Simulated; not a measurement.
## 4-layer Hf2CO2 MXene (AA) in a perpendicular field

Aim: how the 4-layer Hf2CO2 MXene (AA) screens a field along its normal, and what the field does to its bands. A positive field points along +c.

Main program and level: unnamed code; plane-wave DFT, PBE-D3(BJ), built-in PAW.

**1. The starting structure**

The cell holds 20 atoms: 8 O, 8 Hf and 4 C. Cell: a = 3.289 Å, b = 3.289 Å, c = 88.012 Å, α = 90.0°, β = 90.0°, γ = 120.0°. Regions: layer 1: Hf2CO2 MXene, 5 atoms (2 O, 2 Hf and 1 C); layer 2: Hf2CO2 MXene, 5 atoms (2 O, 2 Hf and 1 C); layer 3: Hf2CO2 MXene, 5 atoms (2 O, 2 Hf and 1 C); layer 4: Hf2CO2 MXene, 5 atoms (2 O, 2 Hf and 1 C). Vacuum lies along c.

**2. Relaxing the slab**

The starting cell is a guess, so the in-plane lattice and the atoms are relaxed first, with the slab cut off from its images along the normal.

Contents of input.yaml:

```yaml
crystal:
  lattice:
    - [3.289, 0.0, 0.0]
    - [-1.6445, 2.848357553, 0.0]
    - [0.0, 0.0, 88.0117871803]
  atoms:
    - { symbol: O, position: [0.3333333333, 0.6666666667, 0.3380229053] }
    - { symbol: Hf, position: [0.6666666667, 0.3333333333, 0.3514156753] }
    - { symbol: C, position: [0.0, 0.0, 0.3661608795] }
    - { symbol: Hf, position: [0.3333333333, 0.6666666667, 0.3809060837] }
    - { symbol: O, position: [0.6666666667, 0.3333333333, 0.3942988537] }
    - { symbol: O, position: [0.3333333333, 0.6666666667, 0.4272489856] }
    - { symbol: Hf, position: [0.6666666667, 0.3333333333, 0.4406417556] }
    - { symbol: C, position: [0.0, 0.0, 0.4553869598] }
    - { symbol: Hf, position: [0.3333333333, 0.6666666667, 0.470132164] }
    - { symbol: O, position: [0.6666666667, 0.3333333333, 0.4835249341] }
    - { symbol: O, position: [0.3333333333, 0.6666666667, 0.5164750659] }
    - { symbol: Hf, position: [0.6666666667, 0.3333333333, 0.529867836] }
    - { symbol: C, position: [0.0, 0.0, 0.5446130402] }
    - { symbol: Hf, position: [0.3333333333, 0.6666666667, 0.5593582444] }
    - { symbol: O, position: [0.6666666667, 0.3333333333, 0.5727510144] }
    - { symbol: O, position: [0.3333333333, 0.6666666667, 0.6057011463] }
    - { symbol: Hf, position: [0.6666666667, 0.3333333333, 0.6190939163] }
    - { symbol: C, position: [0.0, 0.0, 0.6338391205] }
    - { symbol: Hf, position: [0.3333333333, 0.6666666667, 0.6485843247] }
    - { symbol: O, position: [0.6666666667, 0.3333333333, 0.6619770947] }
  periodic: [true, true, false]
kpoints:
  mp_grid: { grid: [12, 12, 1] }
hamiltonian:
  xc: pbe
  dispersion: d3bj
scf:
  occupations: { method: fermi_dirac, width: 0.05 }
  convergence: { dr2_threshold: 1.0e-09 }
relax:
  f_tol: 0.004
  max_steps: 90
  cell: {}
output:
  write_potential: true
  write_density: true
  volumetric_format: npy
```

Started as:

```sh
> dft run input.yaml --threads 4 --pin off --max-ram 16384MiB --backend cpu --events-out ev --progress --plain --runs-dir out
```

Numbers of over 12 decimals in the logs are rounded to 6 here.

The program printed:

```text
Warning: relax.cell: scf.convergence.dr2_threshold = 1e-9 eV is looser than the 1.34847422551e-10 eV advised for a relaxation that steers and ends on the stress (1e-10 eV for each atom of the cell: 20, times the square of relax.cell.stress_2d_tol = 0.05 N/m over 38.5 Å (the atoms' height at the walk's start and 5 Å past either face), 1.298e-2 GPa, over a crystal's default 0.05). What an SCF threshold leaves in a stress goes as its square root, and in the free energy as the threshold itself, and one threshold admits the most on a small cell: [figures from the program's tests cut] Set scf.convergence.dr2_threshold to 1.34847422551e-10 eV or tighter. [rest of the remark cut]
Engine: dft, aarch64-unknown-linux-gnu
Pseudopotentials: kind: paw
Pseudopotential: O, paw, valence charge 6, recommended cutoff 420 eV (normal), O.paw
Pseudopotential: Hf, paw, valence charge 26, recommended cutoff 420 eV (normal), Hf.paw
Pseudopotential: C, paw, valence charge 4, recommended cutoff 420 eV (normal), C.paw
Functional definition: PBE
  parameter kappa = 0.804
  parameter beta = 0.066725
  exchange = pbe_x(kappa = kappa, mu = beta*pi^2/3)
  correlation = pbe_c(beta = beta)
Crystal: 20 atoms, lattice volume = 824.516 Å³
Basis set: ecut = 420 eV, 16423 PW (Γ), exchange–correlation on 48×48×1200 points (8 copies of the dense FFT grid, shifted against one another)
Bands: 164, of which v1, the nominal top of the filled ones, is band 136 counted from 1 (135 counted from 0)
Symmetry: 12 space group operations
Space group: P-3m1 (ITA 164), of the structure as read, at distance tolerance 9.4e-5 Å
k-points: 19 of 144
Non-local potential: O, projectors of the file, l = 0: 2, l = 1: 2, l = 2: 1
Non-local potential: Hf, projectors of the file, l = 0: 3, l = 1: 2, l = 2: 2, l = 3: 3
Non-local potential: C, projectors of the file, l = 0: 2, l = 1: 2, l = 2: 1
PAW form: soft (Blöchl's): semilocal exchange-correlation on the pseudo side does not see the compensation charge
PAW one-centre angular grid: O, 110 points (default); XC on 64 Gauss nodes
PAW one-centre angular grid: Hf, 590 points (default); XC on 64 Gauss nodes
PAW one-centre angular grid: C, 110 points (default); XC on 64 Gauss nodes
Initial density: superposition of atomic densities (neutral atoms: chi_scale 0, normalization atom), corrected by the library's trained network
Initial wavefunctions: pseudopotential atomic-orbital guess
Functional: x = pbe(κ = 0.804, μ = 0.219515), c = pbe(β = 0.066725)
SCF iter   1: F=—  HF=-131340.243845 eV  |F-HF|=—  |Δ(HF+E_count)|=         —  Δρ=3.58e-3  dr2=1.25e-1  ethr=1.77e-3  ⟨swp⟩=9.5  Hψ=16800  notcnv=0  defer=171
preconditioner: auto → Resta (q_TF=auto, 2.268 Å⁻¹)  ε∞=2.4  [insulator: Δε(μ)=0.771 eV  Ē_g=17.240 eV  σ=0.050 eV  W_gap=1.00  n_scr=152 (ndim 8)  ℏωp=20.7 eV  f_vac=0.667  D(μ)=0.00/eV (n_scr^D=0)  ε∞_Penn≈2.4  vacuum switching on, ρ_ref=2.2e-2 e/Å³]
SCF iter   2: F=—  HF=-131340.224716 eV  |F-HF|=—  |Δ(HF+E_count)|=   1.91e-2  Δρ=1.87e-3  dr2=4.03e-2  ethr=4.60e-5  ⟨swp⟩=3.9  Hψ=8712  notcnv=0  defer=371
SCF iter   3: F=—  HF=-131340.224652 eV  |F-HF|=—  |Δ(HF+E_count)|=   6.35e-5  Δρ=1.44e-3  dr2=5.18e-2  ethr=1.48e-5  ⟨swp⟩=3.3  Hψ=6136  notcnv=0  defer=371
SCF iter   4: F=—  HF=-131340.220527 eV  |F-HF|=—  |Δ(HF+E_count)|=   4.12e-3  Δρ=5.88e-4  dr2=4.28e-3  ethr=1.48e-5  ⟨swp⟩=2.9  Hψ=4848  notcnv=0  defer=371
SCF iter   5: F=—  HF=-131340.220543 eV  |F-HF|=—  |Δ(HF+E_count)|=   1.56e-5  Δρ=2.93e-4  dr2=8.69e-4  ethr=1.57e-6  ⟨swp⟩=3.0  Hψ=5729  notcnv=0  defer=371
SCF iter   6: F=—  HF=-131340.220449 eV  |F-HF|=—  |Δ(HF+E_count)|=   9.38e-5  Δρ=1.07e-4  dr2=8.04e-5  ethr=3.20e-7  ⟨swp⟩=3.2  Hψ=6424  notcnv=0  defer=371
SCF iter   7: F=—  HF=-131340.220492 eV  |F-HF|=—  |Δ(HF+E_count)|=   4.29e-5  Δρ=5.35e-5  dr2=3.57e-5  ethr=2.96e-8  ⟨swp⟩=4.0  Hψ=7722  notcnv=0  defer=371
SCF iter   8: F=—  HF=-131340.220495 eV  |F-HF|=—  |Δ(HF+E_count)|=   3.33e-6  Δρ=2.82e-5  dr2=1.64e-5  ethr=1.31e-8  ⟨swp⟩=2.9  Hψ=5282  notcnv=0  defer=371
SCF iter   9: F=—  HF=-131340.220050 eV  |F-HF|=—  |Δ(HF+E_count)|=   4.46e-4  Δρ=1.39e-5  dr2=2.10e-6  ethr=6.03e-9  ⟨swp⟩=3.1  Hψ=4638  notcnv=0  defer=372
SCF iter  10: F=—  HF=-131340.220050 eV  |F-HF|=—  |Δ(HF+E_count)|=   4.14e-7  Δρ=5.86e-6  dr2=2.59e-7  ethr=7.73e-10  ⟨swp⟩=3.1  Hψ=6387  notcnv=0  defer=372
SCF iter  11: F=—  HF=-131340.220050 eV  |F-HF|=—  |Δ(HF+E_count)|=   1.15e-7  Δρ=1.88e-6  dr2=2.29e-8  ethr=9.54e-11  ⟨swp⟩=3.4  Hψ=7207  notcnv=0  defer=372
SCF iter  12: F=—  HF=-131340.220050 eV  |F-HF|=—  |Δ(HF+E_count)|=   2.26e-8  Δρ=1.02e-6  dr2=9.83e-9  ethr=8.42e-12  ⟨swp⟩=3.5  Hψ=7439  notcnv=0  defer=372
SCF iter  13: F=—  HF=-131340.220050 eV  |F-HF|=—  |Δ(HF+E_count)|=  2.91e-11  Δρ=5.00e-7  dr2=4.09e-9  ethr=3.61e-12  ⟨swp⟩=3.1  Hψ=5918  notcnv=0  defer=372
SCF iter  14: F=—  HF=-131340.220050 eV  |F-HF|=—  |Δ(HF+E_count)|=   4.02e-9  Δρ=2.65e-7  dr2=1.10e-9  ethr=1.50e-12  ⟨swp⟩=3.2  Hψ=5497  notcnv=0  defer=372
SCF iter  15: F=-131340.220050 eV  HF=-131340.220050 eV  |F-HF|=5.59e-9  |Δ(HF+E_count)|=   3.09e-9  Δρ=1.78e-7  dr2=3.44e-10  ethr=1.00e-12  ⟨swp⟩=12.3  Hψ=28982  notcnv=0
SCF 1 converged in 15 iterations: F = -131340.220050 eV  dr2 = 3.44e-10
  greatest PAW one-centre occupation: 0.999 electrons in one spin orbital (limit 2), on the Hf atom at site 16 (counted from 0), in its partial waves of l = 0
relax step   1: F+E_penalty+E_count = -131340.22005033 eV  Δ(F+E_penalty+E_count) = +0.000e0 eV  max|allowed force component| = 4.584e0 eV/Å  Δτ_max = 0.0000 Å  P = -32.938 N/m  Ω = 824.516 Å³  fix = [c, alpha, beta]  reactions: c +0.000 N/m  (15 SCF iters, accepted)
Crystal: 20 atoms, lattice volume = 809.311 Å³
Basis set: ecut = 420 eV, 16111 PW (Γ), exchange–correlation on 48×48×1200 points (8 copies of the dense FFT grid, shifted against one another)
Initial density: handed on by an earlier stage of this run
Initial wavefunctions: those handed on with the density
iter 1 solved again at ethr=1.60e-3 eV; its pass at ethr=3.10e-3 eV (dr2=4.34e0 eV) is discarded
SCF iter   1: F=—  HF=-131344.287112 eV  |F-HF|=—  |Δ(HF+E_count)|=         —  Δρ=1.81e-2  dr2=4.36e0  ethr=1.60e-3  ⟨swp⟩=3.8  Hψ=18240  notcnv=0
preconditioner: auto → Resta (q_TF=auto, 2.275 Å⁻¹)  ε∞=2.4  [insulator: Δε(μ)=0.821 eV  Ē_g=17.645 eV  σ=0.050 eV  W_gap=1.00  n_scr=140 (ndim 8)  ℏωp=20.9 eV  f_vac=0.658  D(μ)=0.00/eV (n_scr^D=0)  ε∞_Penn≈2.4  vacuum switching on, ρ_ref=2.3e-2 e/Å³]
[...]
preconditioner: auto → Resta (q_TF=auto, 2.257 Å⁻¹)  ε∞=2.3  [insulator: Δε(μ)=0.714 eV  Ē_g=17.683 eV  σ=0.050 eV  W_gap=1.00  n_scr=164 (ndim 8)  ℏωp=20.4 eV  f_vac=0.716  D(μ)=0.00/eV (n_scr^D=0)  ε∞_Penn≈2.3  vacuum switching on, ρ_ref=2.3e-2 e/Å³]
SCF iter   2: F=—  HF=-131344.659422 eV  |F-HF|=—  |Δ(HF+E_count)|=   1.97e-4  Δρ=1.14e-5  dr2=8.95e-8  ethr=5.85e-11  ⟨swp⟩=6.1  Hψ=12744  notcnv=0
SCF iter   3: F=—  HF=-131344.659572 eV  |F-HF|=—  |Δ(HF+E_count)|=   1.50e-4  Δρ=6.63e-6  dr2=2.44e-8  ethr=3.29e-11  ⟨swp⟩=3.4  Hψ=5827  notcnv=0
SCF iter   4: F=—  HF=-131344.659673 eV  |F-HF|=—  |Δ(HF+E_count)|=   1.00e-4  Δρ=2.74e-6  dr2=2.13e-8  ethr=8.96e-12  ⟨swp⟩=5.0  Hψ=8052  notcnv=0  defer=2
iter 5 met the thresholds in force, and the SCF goes on: an eigenvalue changes by 39.71 meV, over its tolerance of 1.11 meV (output.eigenvalues, Limitations)
SCF iter   5: F=-131344.659714 eV  HF=-131344.659701 eV  |F-HF|=1.33e-5  |Δ(HF+E_count)|=   2.81e-5  Δρ=1.16e-6  dr2=6.57e-10  ethr=1.00e-12  ⟨swp⟩=20.1  Hψ=36266  notcnv=0
iter 6 met the thresholds in force, and the SCF goes on: an eigenvalue changes by 17.47 meV, over its tolerance of 1.04 meV (output.eigenvalues, Limitations)
SCF iter   6: F=-131344.659714 eV  HF=-131344.659710 eV  |F-HF|=3.95e-6  |Δ(HF+E_count)|=   9.31e-6  Δρ=4.83e-7  dr2=1.34e-10  ethr=1.00e-12  ⟨swp⟩=12.0  Hψ=26236  notcnv=0
Mixer restart at iter 6: flushing history
SCF iter   7: F=-131344.659714 eV  HF=-131344.659714 eV  |F-HF|=1.89e-9  |Δ(HF+E_count)|=   3.95e-6  Δρ=1.58e-7  dr2=1.04e-9  ethr=1.00e-12  ⟨swp⟩=12.9  Hψ=26698  notcnv=0  κ⁻¹=1.0e0(r=1)
SCF iter   8: F=-131344.659714 eV  HF=-131344.659714 eV  |F-HF|=9.31e-10  |Δ(HF+E_count)|=   1.02e-9  Δρ=8.82e-8  dr2=6.13e-10  ethr=1.00e-12  ⟨swp⟩=8.3  Hψ=22058  notcnv=0
SCF 29 converged in 8 iterations: F = -131344.659714 eV  dr2 = 6.13e-10
relax step  29: F+E_penalty+E_count = -131344.65971394 eV  Δ(F+E_penalty+E_count) = -7.541e-4 eV  max|allowed force component| = 2.491e-4 eV/Å  Δτ_max = 0.0000 Å  P = +0.009 N/m  Ω = 848.408 Å³  fix = [c, alpha, beta]  reactions: c +0.000 N/m  stress off target by 8.64e-3 N/m on what of the cell is left free  SCF on the basis re-selected at this cell (its energy is not comparable with the rows above)  (8 SCF iters)
basis re-selected at this cell: Δ(F+E_penalty+E_count) = -7.541e-4 eV, ΔP = +0.008 N/m vs the last step (what re-selecting the basis moved, of the pressure what is left beyond the Pulay correction that the steps carried, after the strain that the cell walked since its last selection, with what the two solves' SCF thresholds leave and, on support functions, any second-order correction that the steps lacked; it is no m [...]
WARN: The output density's exchange-correlation potential varies sharply where the density is thin. Do not read a vacuum level from v_tot or v_xc, or from such a field of the output density. On a cell that repeats whose density bears no net charge and no dipole along the vacuum's axis use v_es (v_loc + v_h of the components); under efield.dipole_correction with no amplitude use v_es + v_field, which holds any externa [...]
SCF converged after 8 iterations
an eigenvalue changed by more than its tolerance at an iteration that met the thresholds in force, so the SCF went on 2 times, its first undamped step at iteration 6: the last check found none over its tolerance
Free energy (F): -131344.659714 eV
Harris-Foulkes:  -131344.659714 eV  (|F-HF|=9.31e-10)
Internal energy: -131344.659673 eV  (E = F + TS)
E sigma→0 (E₀):  -131344.659693 eV
Entropy (-TS):   -0.000041 eV (-0.002 meV/atom)
Fermi energy:    -4.895018 eV
--- Per-component energies (eV) ---
  E_band       = -5853.497741
  E_kinetic    = 5133.241221
  E_local      = -9787513.411114  (includes V_loc(G=0)·N_el)
  E_nonlocal   = -9456.673150
  E_hartree    = 4889013.056759
  E_xc         = -3186.039568
  E_vxc        = -3125.940183  (∫ρ·V_xc dr)
  E_paw        = -57078.693257  (= ΣΔE_a)
  E_vpaw       = 11083.152651  (= ΣTr[D̂ρ^β])
  E_aug_tail   = 0.019580  (compensation charges beyond the density's cutoff)
  E_ewald      = 4831748.959427
  E_disp       = -5.119569  (pairwise vdW)
  E_smearing   = -0.000041  (= −TS)
  E_closure    = -0.000000  (closes the sum)
  Σ components = -131344.659714   (vs F -131344.659714, Δ=0.00e0)
--- Forces (eV/Å), atoms counted from 1 ---
  atom   1  O     -0.00000000     0.00000000     0.00000613
  atom   2  Hf     0.00000000     0.00000000     0.00000698
  atom   3  C      0.00000000     0.00000000     0.00020169
  atom   4  Hf    -0.00000000    -0.00000000     0.00002623
  atom   5  O      0.00000000    -0.00000000    -0.00016710
  atom   6  O     -0.00000000     0.00000000     0.00011047
  atom   7  Hf    -0.00000000     0.00000000     0.00024906
  atom   8  C      0.00000000     0.00000000    -0.00001328
  atom   9  Hf     0.00000000    -0.00000000    -0.00013916
  atom  10  O      0.00000000    -0.00000000    -0.00009468
  atom  11  O     -0.00000000     0.00000000     0.00009468
  atom  12  Hf     0.00000000     0.00000000     0.00013916
  atom  13  C      0.00000000    -0.00000000     0.00001328
  atom  14  Hf     0.00000000    -0.00000000    -0.00024906
  atom  15  O     -0.00000000    -0.00000000    -0.00011047
  atom  16  O     -0.00000000     0.00000000     0.00016710
  atom  17  Hf     0.00000000     0.00000000    -0.00002623
  atom  18  C      0.00000000    -0.00000000    -0.00020169
  atom  19  Hf     0.00000000    -0.00000000    -0.00000698
  atom  20  O     -0.00000000    -0.00000000    -0.00000613
  max |Σ_I F_I| component: 6.39e-17 eV/Å
--- 2D stress c σ (N/m, compression-positive) ---
        0.008637      -0.000000       0.000000
        0.000000       0.008637       0.000000
        0.000000       0.000000       0.000000
  P = ½ c Tr σ = 0.0086 N/m
--- Band table (eV; the first three rows and the last of 19) ---
  k-point 0: bands = [... 132 lower, -5.2721, -5.2721, -5.2603, -5.2603, -3.2831, -3.2831, -3.1705, -3.1705, ... 24 higher]
  k-point 1: bands = [... 132 lower, -5.6272, -5.5855, -5.4839, -5.4140, -3.1943, -3.1767, -3.1354, -3.1114, ... 24 higher]
  k-point 2: bands = [... 132 lower, -6.0364, -6.0040, -5.9255, -5.8446, -3.5137, -3.4502, -3.3670, -3.2747, ... 24 higher]
  k-point 18: bands = [... 132 lower, -7.5585, -7.5519, -7.4949, -7.4949, -3.0943, -2.9762, -2.8394, -2.7950, ... 24 higher]
  the weakly bound empty levels are not read free of the cell's end (no_gap_told)
--- Relaxed structure (27 steps of the walk, 25 accepted, 2 SCFs on fresh bases) ---
  F+E_penalty+E_count = -131344.65971394 eV   max|allowed force component| = 2.491e-4 eV/Å   (the final SCF, on the basis selected at the relaxed cell)
  cell:  # Å, volume = 848.4081 Å³
    - [3.336312, 0, 0]
    - [-1.668156, 2.889331, 0]
    - [0, 0, 88.0117871803]
  atoms:
    - { symbol: O, position: [0.333333, 0.666667, 0.371771] }
    - { symbol: Hf, position: [0.666667, 0.333333, 0.382008] }
    - { symbol: C, position: [0, 0, 0.397519] }
    - { symbol: Hf, position: [0.333333, 0.666667, 0.413049] }
    - { symbol: O, position: [0.666667, 0.333333, 0.422644] }
    - { symbol: O, position: [0.333333, 0.666667, 0.440752] }
    - { symbol: Hf, position: [0.666667, 0.333333, 0.450347] }
    - { symbol: C, position: [0, 0, 0.465858] }
    - { symbol: Hf, position: [0.333333, 0.666667, 0.481369] }
    - { symbol: O, position: [0.666667, 0.333333, 0.490959] }
    - { symbol: O, position: [0.333333, 0.666667, 0.509041] }
    - { symbol: Hf, position: [0.666667, 0.333333, 0.518631] }
    - { symbol: C, position: [0, 0, 0.534142] }
    - { symbol: Hf, position: [0.333333, 0.666667, 0.549653] }
    - { symbol: O, position: [0.666667, 0.333333, 0.559248] }
    - { symbol: O, position: [0.333333, 0.666667, 0.577356] }
    - { symbol: Hf, position: [0.666667, 0.333333, 0.586951] }
    - { symbol: C, position: [0, 0, 0.602481] }
    - { symbol: Hf, position: [0.333333, 0.666667, 0.617992] }
    - { symbol: O, position: [0.666667, 0.333333, 0.628229] }
```

Run time: 48 min. Hardware: 4 threads of Arm Neoverse V1, shared host; peak memory 3.9 GiB.

Relaxation path (22 of 29):

```csv
step,energy less that of the first step (eV),largest force component (eV/Å),volume (Å³)
1,0.0000,4.5841,824.52
2,-2.6642,2.8973,809.31
4,-3.8032,0.4446,808.41
5,-3.9035,0.0488,809.33
6,-3.9614,0.0632,809.32
8,-4.0646,0.0425,812.12
9,-4.1052,0.0239,814.21
10,-4.1505,0.0338,815.81
12,-4.1682,0.6817,824.63
13,-4.2348,0.0352,816.47
14,-4.2581,0.0504,816.90
16,-4.3084,0.0965,821.29
17,-4.3323,0.1260,824.90
18,-4.3578,0.1560,828.88
20,-4.3681,0.2829,852.41
21,-4.3726,0.2712,849.20
22,-4.3777,0.3370,843.92
24,-4.4111,0.0045,848.29
25,-4.4122,0.0035,847.51
26*,-4.4396,0.0052,847.51
28,-4.4389,0.0002,848.41
29*,-4.4397,0.0002,848.41
```

Relaxation steps marked * repeat the geometry before them on a plane-wave basis chosen anew for their cell, so energy and pressure can jump there. Other such steps can lie between the rows shown. Relaxation steps 12, 22 were tried and not accepted.

The run keeps the 12 symmetry operations that it works with, so distortions that break them were not tested.

```csv
cell as run,before,after,change
a (Å),3.289,3.336,+1.4 %
b (Å),3.289,3.336,+1.4 %
```

The atoms that moved most (Å, along periodic axes as changes of fractional coordinates times the final cell, across vacuum about the mean position):

```csv
atom,dx,dy,dz,length
O20,0.000,0.000,-2.970,2.970
O1,0.000,0.000,2.970,2.970
Hf4,0.000,0.000,2.829,2.829
Hf17,0.000,0.000,-2.829,2.829
C3,0.000,0.000,2.760,2.760
C18,0.000,0.000,-2.760,2.760
Hf19,0.000,0.000,-2.692,2.692
Hf2,0.000,0.000,2.692,2.692
```

The relaxed structure:

```cif
data_structure
_symmetry_space_group_name_H-M 'P 1'
_symmetry_Int_Tables_number 1
_cell_length_a 3.3363
_cell_length_b 3.3363
_cell_length_c 88.0118
_cell_angle_alpha 90.000
_cell_angle_beta 90.000
_cell_angle_gamma 120.000
_cell_volume 848.41
loop_
_atom_site_label
_atom_site_type_symbol
_atom_site_fract_x
_atom_site_fract_y
_atom_site_fract_z
_atom_site_occupancy
O1 O 0.33333 0.66667 0.37177 1
Hf2 Hf 0.66667 0.33333 0.38201 1
C3 C 0.00000 0.00000 0.39752 1
Hf4 Hf 0.33333 0.66667 0.41305 1
O5 O 0.66667 0.33333 0.42264 1
O6 O 0.33333 0.66667 0.44075 1
Hf7 Hf 0.66667 0.33333 0.45035 1
C8 C 0.00000 0.00000 0.46586 1
Hf9 Hf 0.33333 0.66667 0.48137 1
O10 O 0.66667 0.33333 0.49096 1
O11 O 0.33333 0.66667 0.50904 1
Hf12 Hf 0.66667 0.33333 0.51863 1
C13 C 0.00000 0.00000 0.53414 1
Hf14 Hf 0.33333 0.66667 0.54965 1
O15 O 0.66667 0.33333 0.55925 1
O16 O 0.33333 0.66667 0.57736 1
Hf17 Hf 0.66667 0.33333 0.58695 1
C18 C 0.00000 0.00000 0.60248 1
Hf19 Hf 0.33333 0.66667 0.61799 1
O20 O 0.66667 0.33333 0.62823 1
```

The lattice constant a goes from 3.289 to 3.336 Å.

(Continued in part 2 of 3.)

[Logs are printed without paths, hosts, clocks, repeated set-up lines and the standing remarks that a program may print on its own settings, such as how far it seeks lower states.]

[Hosts, paths, dates, database ids (printed as entryN), source tags and the programs' standing remarks are cut or masked in the printed files.]

[Maps of the electrostatic potential energy from the program leave out the sawtooth potential of an applied field or a dipole correction, so their vacuum need not be flat; planar profiles and work functions include it.]
